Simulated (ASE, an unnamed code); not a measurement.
# 60-degree dislocation dipole in AlN (shuffle set) (120 atoms): cost and accuracy of settings, part 3 of 3

Aim: see how far forces, energy and pressure of 60-degree dislocation dipole in AlN (shuffle set) (120 atoms) move when the settings change, and what each change costs. A setting counts as converged where the r.m.s. difference of forces stays under 1 % of the r.m.s. force.

unnamed code; Kohn-Sham DFT, PBE, PAW (set soft_2), plane waves.

The cell: 60 Al and 60 N. The cell is under 6 Å thick along one periodic direction. The host structure and its lattice constant were typed by rule, without a check against the phase diagram.

So far. Step 7 (Functional r2SCAN (500 eV)): Forces differ from the reference by 61 meV/Å r.m.s., 6.6 % of their size; the pressure by -4.5 GPa. It took 2.7 min and 19 cycles; the reference's time can't be set against it, since the two runs asked for unlike analyses. Step 8 (Γ point alone): Forces differ from the reference by 759 meV/Å r.m.s., 82 % of their size, far over a tolerance of 1 %; the energy by +895 meV/atom and the pressure by +6.3 GPa. The setting is coarser than the default on purpose.

## Step 9: Support functions medium

The cell is solved in localised support functions. The level medium gives here a grid of 144×72×18 points and a radius of 3.46 Å.

This step: Kohn-Sham DFT, PBE, PAW (set soft_2), localised support functions (medium) (unnamed code).

The input, input.yaml:

```yaml
crystal:
  lattice:
    - [26.82191, 0.0, 0.0]
    - [1.3411, 15.17277, -0.77425]
    - [0.0, 0.0, 3.09713]
  atoms:
    [... the 120 atom lines of step 2 ...]
kpoints:
  mp_grid: { grid: [1, 1, 5] }
hamiltonian:
  xc: pbe
scf:
  occupations: { method: gaussian, width: 0.025 }
  eigensolver: { kind: { support_functions: { accuracy: medium } } }
  max_iter: 150
output:
  forces: true
  stress: true
```

Launch:

```console
$ dft run input.yaml --threads 4 --pin off --max-ram 8192MiB --backend cpu --events-out ev --progress --plain --runs-dir out
```

Numbers of over 12 decimals in the logs are rounded to 6 here.

The program printed:

```text
Warning: scf.eigensolver.kind.support_functions: disabling space-group detection — the functions' gradient is summed over unrotated k-points, so no spatial operation reduces the k-mesh or symmetrises the density; time reversal is kept, so that k and −k are solved as one point where they differ and the mesh holds both, and exact exchange and, on two spinor components, a DFT+U term hold to it where the run has them: [...]
settings of this run that can trade accuracy for cost: scf.eigensolver.kind.support_functions [...]
[...]
Crystal: 120 atoms, lattice volume = 1260.416 Å³
Basis set: ecut = 420 eV, 24609 PW (Γ), exchange–correlation on 384×216×48 points (8 copies of the dense FFT grid, shifted against one another)
Bands: 288, of which v1, the nominal top of the filled ones, is band 240 counted from 1 (239 counted from 0)
Symmetry: 1 space group operations
k-points: 3 of 5 (time reversal used)
[...]
Eigensolver: Support functions (medium, 144×72×18 points, laid for a spacing of at most 0.212739 Å, radius 3.455319 Å, 1 species' potentials softened for the grid, 2 wholly corrected for its errors in the mean over positions, 2 with the egg-box correction, energy correction by stochastic trace)
[...]
SCF iter   1: F=—  HF=-55453.083577 eV  |F-HF|=—  |Δ(HF+E_count)|=         —  Δρ=1.40e-1  dr2=3.05e2  ethr=1.00e-1
[...]
SCF iter  19: F=—  HF=-55436.314967 eV  |F-HF|=—  |Δ(HF+E_count)|=   8.75e-4  Δρ=2.32e-5  dr2=1.29e-5  ethr=5.23e-8  κ⁻¹=3.2e-7(r=7)
SCF iter  20: F=-55436.315764 eV  HF=-55436.315766 eV  |F-HF|=1.69e-6  |Δ(HF+E_count)|=   7.99e-4  Δρ=4.30e-6  dr2=1.78e-6  ethr=2.68e-9
SCF 1 converged in 20 iterations: F = -55436.343676 eV  dr2 = 1.78e-6
[...]
SCF converged after 20 iterations
Stability not checked: this state was not tested for a lower state beside it, because the mixer in use, unlike msr1, does not test its closes by its own steps (another_mixer; see scf.mixing.algorithm and scf.lower_state_search)
Free energy (F): -55436.343676 eV
[...]
Internal energy: -55436.336074 eV  (E = F + TS)
E sigma→0 (E₀):  -55436.339875 eV
Entropy (-TS):   -0.007603 eV (-0.063 meV/atom)
Fermi energy:    8.658485 eV
[...]
Σ components = -55436.343676   (vs F -55436.343676, Δ=0.00e0)
--- Forces (eV/Å), atoms counted from 1 ---
  atom   1  Al    -0.72155441     0.67643717     0.34460446
  atom   2  N      0.95482685    -0.41439129     0.43642517
  atom   3  Al    -0.89194177     0.44405148    -0.18121870
  atom   4  N      1.16276525    -0.80211582     0.60871774
[...]
atom 120  N     -0.38561337     0.21917877     0.00586881
  max |Σ_I F_I| component: 1.89e-3 eV/Å
--- Stress (GPa, compression-positive) ---
        4.973310       0.862265       0.325794
        0.862296       6.829224       1.637372
        0.325796       1.637369       4.130817
  P = ⅓ Tr σ = 5.3111 GPa (53.111 kbar)
--- Band table (eV) ---
[...]
guard bands above this table: 41 of the run's 288 bands (output.publish_guard_bands: true publishes all)
[...]
```

Run time: 3.1 min. Hardware: 4 threads of Intel Xeon 6975P-C (Granite Rapids), shared host; peak memory 2.8 GiB; 12 min of CPU time.

The program notes that the band table was not solved further than the SCF left it and it switched symmetry off.

Keys that differ from the reference: support_functions.accuracy = "medium" and scf.max_iter = 150.

Forces differ from the reference by 0.46 meV/Å r.m.s., 0.049 % of their size, well within a tolerance of 1 %; the energy by -2.9 meV/atom. It took 3.1 min and 20 cycles; the reference's time can't be set against it, since the two runs asked for unlike analyses.

## Step 10: All settings compared

Differences are against the plane-wave reference (Kohn-Sham DFT, PBE, PAW (set soft_2), plane waves), whose r.m.s. force component is 0.925 eV/Å. Energies are set beside the reference only for runs with its functional, potentials and electron count. The program adds a Pulay correction for the finite basis to its stress, so pressure follows the cutoff otherwise than in a code without one. Times are for 4 threads of Intel Xeon 6975P-C (Granite Rapids), shared host. The reference's time includes the DOS and grids, which some other runs skip.

```csv
run,"Δ force, r.m.s. (meV/Å)",share of r.m.s. force (%),Δ energy (meV/atom),Δ pressure (GPa),cycles,time,host memory (GiB)
reference,-,-,-,-,24,79 s,5.3
cutoff 200 eV,136,14.7,1836,11.8,21,35 s,2.3
spin polarised,35.0,3.78,-0.508,-4.0e-4,34,3 min,5.2
k-mesh 2×2×6,5.88,0.635,-0.971,-0.0062,17,7 min,5.9
cutoff 600 eV,0.319,0.0344,-2.51,-0.0129,23,2.6 min,5.4
functional r2SCAN (500 eV),61.1,6.61,-,-4.53,19,2.7 min,5.6
Γ point alone,759,82.1,895,6.25,24,19 s,1.7
support functions medium,0.455,0.0492,-2.87,-0.0082,20,3.1 min,2.8
```

## Step 11: What the reference run shows

The comparisons rest on this run, so its electronic structure is set out here.

Neighbours are counted within 2.48 Å (Al-N).

Length of the force by element and coordination:

```csv
element,coordination,atoms,mean length of the force (eV/Å),spread,least,most
Al,all,60,1.28,0.976,0.133,4.12
Al,3,1,3.51,0,3.51,3.51
Al,4,58,1.23,0.942,0.133,4.12
Al,5,1,2.07,0,2.07,2.07
N,all,60,1.28,0.948,0.135,4.38
```

Löwdin charges by element and coordination (they lack the spilled electrons, 0.031 e an atom on average):

```csv
element,coordination,atoms,mean charge (e),spread,least,most
Al,all,60,1.07,0.0215,0.963,1.10
Al,3,1,1.02,0,1.02,1.02
Al,4,58,1.07,0.0206,0.963,1.10
Al,5,1,1.09,0,1.09,1.09
N,all,60,-1.01,0.0248,-1.09,-0.915
```

Density of states as counts of states in windows of 1 eV (from the Fermi level), total and the larger projections:

```csv
from (eV),to (eV),total,N p,Al p,Al s,N s
-18,-17,1.8,0.0,0.4,0.5,0.9
-17,-16,11.2,0.1,3.0,2.2,5.8
-16,-15,32.5,0.3,9.0,3.9,19.2
-15,-14,49.5,0.3,13.1,3.3,32.6
-14,-13,22.2,0.1,5.7,0.9,15.4
-13,-12,2.9,0.1,0.6,0.1,2.1
-12,-9,0.0,0.0,0.0,0.0,0.0
-9,-8,3.3,1.8,0.7,0.6,0.1
-8,-7,17.8,10.9,3.6,2.7,0.5
-7,-6,48.4,31.0,8.2,7.0,2.0
-6,-5,47.9,32.1,7.6,5.5,2.3
-5,-4,52.5,38.9,8.3,3.3,1.6
-4,-3,79.4,63.8,11.1,2.6,1.1
-3,-2,76.0,65.6,7.9,1.1,0.4
-2,-1,28.8,25.9,2.0,0.2,0.1
-1,0,6.1,5.0,0.6,0.1,0.2
0,1,2.0,0.8,0.6,0.2,0.2
1,2,3.5,0.3,2.0,0.1,0.5
2,3,11.0,1.6,5.6,0.6,1.7
3,4,24.8,4.6,12.2,1.2,3.6
4,5,38.3,7.8,18.1,2.2,5.3
```

The levels nearest the highest filled one (over half full), pooled over k-points and spins:

```csv
level less the highest filled one (eV),occupation
-0.594,2
-0.473,2
-0.241,2
-0.205,2
-0.0376,2
0,1.99
0.0492,0.825
0.0611,0.371
0.216,0
0.568,0
1.32,0
1.63,0
```

Electrostatic potential energy in the ab plane at fractional z = 0.087, with atoms of Al and N within 0.2 Å of it. With pseudopotentials it is smooth inside the atoms' cores, unlike the true potential.

Ten even steps from '0' (-36 eV) to '9' (11 eV), each cell a mean:
```
66899999767866766899999878757866899997214766
78999997100666666899997101776667999998202898
99999999634888778999999524898889999999877899
99999998666789999999998767789999999998666679
99963586677579999999997567579999986468666679
99820057666689999962158666679999983038877899
99975689988899999972149987899999998789999999
98666678999999999998789999988999997666899988
48668758999998889975666899887788897656789998
28876679999984004875665799988886689877899999
89999999999996326987667899999999899999998999
67999999999766689998899876678998778999876689
57999997567567657888888865568998777778876679
78999982005666668888744787778999998768998899
99999997458987889999876899999999999888899999
99999976667899999999877789999999998666679999
99634766875899999999756657999886468666679999
98300476666899997214766667999984027887899999
99866898889999998213888789999998778999999999
97666689999999998767899999999986666789999987
57677668999998886676679999976786686689999710
38766689999940047676679999820058666799999852
79999999999962259877899999974489999999999876
66899999999987678999999999876668999999999767
```
Columns run along a (16.0 Å, from fractional 0.00 to 0.60 of the cell; values clipped at the 3rd and 97th percentile), rows up along b (15.3 Å). Atoms in or near the plane, at fractional coordinates: Al at (0.59, 0.01), N at (0.58, 0.13), Al at (0.39, 0.97), N at (0.38, 0.09), Al at (0.45, 0.15), Al at (0.19, 0.96), N at (0.18, 0.08), Al at (0.25, 0.12), N at (0.24, 0.24), N at (0.53, 0.95), Al at (0.05, 0.15), N at (0.05, 0.27), Al at (0.11, 0.30), N at (0.11, 0.43) and more.

Valence density in the ab plane at fractional z = 0.087, with atoms of Al and N within 0.2 Å of it. It is the smooth field of the valence electrons, not physical close to the nuclei.

Values in e/Å³, 13 rows by 16 columns, each cell a mean:
```
0.1 0.1 0.4 2.0 0.5 0.1 0.1 0.1 1.3 1.0 0.1 0.1 0.1 0.8 2.4 0.3
0.1 0.1 0.3 1.4 0.4 0.1 0.1 0.1 1.1 1.0 0.1 0.1 0.1 0.2 0.6 0.2
0.2 1.8 0.8 0.1 0.1 0.1 0.3 0.8 0.2 0.1 0.1 0.2 1.3 1.0 0.1 0.2
0.2 1.2 0.6 0.1 0.1 0.1 0.6 2.1 0.3 0.2 0.2 0.1 0.7 0.6 0.1 0.1
0.8 0.1 0.1 0.1 0.2 0.7 0.2 0.2 0.2 0.1 0.2 0.5 0.3 0.2 0.3 0.2
0.7 0.1 0.1 0.1 0.5 2.4 0.5 0.2 0.4 0.2 0.2 0.7 0.3 0.2 0.3 0.1
0.1 0.1 0.4 0.6 0.2 0.3 0.2 0.3 0.3 0.2 0.3 0.2 0.4 0.5 0.2 0.3
0.1 0.1 1.1 2.2 0.3 0.2 0.2 1.0 1.0 0.2 0.3 0.1 0.4 0.7 0.2 0.2
0.2 0.5 0.2 0.3 0.1 0.1 0.2 0.2 0.2 0.1 0.1 0.4 0.3 0.1 0.2 0.1
0.6 2.6 0.5 0.1 0.1 0.3 2.0 0.8 0.1 0.2 0.2 1.5 1.1 0.2 0.2 0.1
0.3 0.3 0.1 0.1 0.1 0.2 0.9 0.4 0.1 0.1 0.2 0.2 0.2 0.1 0.1 0.8
1.1 0.1 0.1 0.1 1.2 1.6 0.2 0.1 0.1 0.6 2.5 0.5 0.1 0.1 0.2 1.9
0.2 0.1 0.1 0.1 0.7 1.0 0.1 0.1 0.1 0.2 0.8 0.2 0.1 0.2 0.2 0.2
```
Columns run along a (16.0 Å, from fractional 0.00 to 0.60 of the cell), rows up along b (15.3 Å). Atoms in or near the plane, at fractional coordinates: Al at (0.59, 0.01), N at (0.58, 0.13), Al at (0.39, 0.97), N at (0.38, 0.09), Al at (0.45, 0.15), Al at (0.19, 0.96), N at (0.18, 0.08), Al at (0.25, 0.12), N at (0.24, 0.24), N at (0.53, 0.95), Al at (0.05, 0.15), N at (0.05, 0.27), Al at (0.11, 0.30), N at (0.11, 0.43) and more.

Mean Löwdin charges: Al +1.07, N -1.01 e (they miss 0.78 % of the electrons, so they add up to more than the cell's charge). Within 0.4 eV of the Fermi level the largest share is N p (71 % of the projected weight).

## Step 12: Structure statistics

Bonds and neighbours are counted at the geometry of the runs.

Density 3.24 g/cm³, 10.50 Å³ an atom.

Pair distribution functions g(r), in bins of 0.2 Å:

```csv
r (Å),total,Al-Al,Al-N,N-N
1.60,0.02,0.00,0.05,0.00
1.80,2.49,0.00,4.98,0.00
2.00,2.04,0.00,4.08,0.00
2.20,0.08,0.00,0.15,0.00
2.40,0.04,0.05,0.03,0.05
2.60,0.04,0.04,0.02,0.08
2.80,0.15,0.25,0.02,0.32
3.00,2.86,5.69,0.03,5.70
3.20,2.09,4.11,0.15,3.98
3.40,0.40,0.25,0.53,0.29
3.60,2.48,0.09,4.91,0.04
3.80,0.89,0.04,1.74,0.04
4.00,0.15,0.09,0.18,0.14
4.20,0.36,0.71,0.05,0.65
4.40,0.73,1.29,0.14,1.34
4.60,0.72,0.44,1.00,0.45
4.80,1.35,0.13,2.58,0.11
5.00,0.47,0.33,0.60,0.33
5.20,0.97,1.75,0.16,1.80
5.40,2.02,3.74,0.36,3.62
5.60,1.31,0.83,1.75,0.92
5.80,0.93,0.31,1.58,0.29
6.00,0.49,0.55,0.43,0.55
6.20,1.02,1.45,0.59,1.47
6.40,1.27,0.58,1.93,0.61
6.60,1.07,0.44,1.73,0.40
6.80,0.98,1.55,0.43,1.48
7.00,0.99,1.39,0.57,1.44
```

Bonds by pair of elements; cutoffs follow the first minimum of g(r), held within bounds set by covalent radii, and pairs that aren't listed don't count as bonded:

```csv
pair A-B,cutoff (Å),bonds,mean length (Å),spread (Å),shortest (Å),B about A,A about B
Al-N,2.48,240,1.90,0.076,1.69,4,4
```

How many atoms have how many bonded neighbours:

```csv
element,mean,3,4,5
Al,4,1,58,1
N,4,0,60,0
```

Bond angles (no mean is given where the spread exceeds 20°):

```csv
angle,count,mean (°),spread (°)
N-Al-N,361,109,5.4
Al-N-Al,360,109,4.2
```

Bond length by coordination (bonds to H left out):

```csv
element,coordination,atoms,mean bond length (Å)
Al,3,1,1.79
Al,4,58,1.90
Al,5,1,2.11
```

Rings of the network by King's shortest-path rule, up to 12 atoms, one path for each pair of neighbours; H, halogens, alkali and alkaline-earth atoms are left out, and the last column divides by all other atoms, bonded or not:

```csv
ring size (atoms),rings,per network atom
4,1,0.008
6,238,1.98
8,3,0.025
```

By these cutoffs 97 % of Al atoms have 4 and all N atoms have 4 bonded neighbours. The N-Al-N angle averages 109° with a spread of 5°. Rings of 6 atoms are the most common (98 % of those counted); sizes run from 4 to 8.

The surroundings of Al27, which has 5 bonded neighbours where the commonest count for Al is 4, nearest first, numbered as they follow in the input and with coordinates relative to it.

```csv
atom,x,y,z,distance (Å),bonds,Löwdin charge (e),Fx,Fy,Fz (eV/Å)
Al27,0.00,0.00,0.00,0.00,5,1.09,-0.49,1.83,0.85
N16,0.89,-0.75,-1.51,1.91,4,-0.97,0.31,0.59,-0.71
N16,0.89,-0.75,1.59,1.97,4,-0.97,0.31,0.59,-0.71
N28,0.92,1.88,-0.36,2.13,4,-1.01,-0.21,-1.39,-2.90
N26,-2.11,-0.59,0.33,2.22,4,-0.92,-0.06,-2.31,0.18
N40,-1.26,1.79,0.73,2.31,4,-0.96,-2.22,-0.34,0.61
Al41,0.23,2.64,1.02,2.84,4,1.09,0.95,-0.87,2.88
Al15,0.74,-2.59,-1.44,3.05,4,1.05,0.64,-0.95,0.04
Al27,0.00,0.00,-3.10,3.10,5,1.09,-0.49,1.83,0.85
Al27,0.00,0.00,3.10,3.10,5,1.09,-0.49,1.83,0.85
```

The column of bonds counts only the pairs Al-N within 2.48 Å; other neighbours, such as metal atoms beside each other in a compound, aren't counted, and periodic images can show an atom twice.

## Step 13: Summary of results

| Item | Value |
| --- | --- |
| free energy per atom | -461.9667 eV/atom |
| density | 3.24 g/cm³ |
| pressure | 5.319 GPa |
| r.m.s. force component | 0.9249 eV/Å |
| wall time of the 8 DFT runs | 21 min |

What this shows: Tightening the reference moves its forces by 0.034 % with a cutoff of 600 eV and 0.64 % with the k-mesh 2×2×6, within the tolerance. Of the other numerical variants, support functions medium (0.049 %) stays within 1 % of the reference; cutoff 200 eV (15 %) and Γ point alone (82 %) lie over 1 %. Among the changes of functional, dispersion, potentials or spin set against this reference, functional r2SCAN (500 eV) moves the forces most, by 61 meV/Å r.m.s. (6.6 %). At 120 atoms the run with support functions medium takes roughly 2.3 times the time of plane waves (whose run also made extra analyses, so the like-for-like ratio is larger), in 20 SCF cycles against 24. Differences between support functions and plane waves include what basis error the plane-wave run still has.

In the run with spin polarised: the cell holds a total moment of 0.759 μB. In the reference run: 2 levels are partly filled by over 2 % (on the run's k-points), and the list of levels jumps by 0.76 eV between +0.57 and +1.32 eV: the Fermi level sits among few, sparse states, as at a band edge, among defect levels or in a metal whose levels bunch into shells on a coarse mesh. Counting bonds as in the table, 97 % of Al atoms have 4 and all N atoms have 4 bonded neighbours.

**Limits.** In the spin-polarised runs the search for a state of lower energy was switched off. The geometry was built by rule, was displaced at random and isn't relaxed at this level: its force components are 0.92 eV/Å r.m.s. The pressure of 5.3 GPa belongs to a cell and atoms that aren't relaxed at this level.

[Logs are printed without paths, hosts, clocks, repeated set-up lines and the standing remarks that a program may print on its own settings, such as how far it seeks lower states.]

[Hosts, paths, dates, database ids (printed as entryN), source tags and the programs' standing remarks are cut or masked in the printed files.]
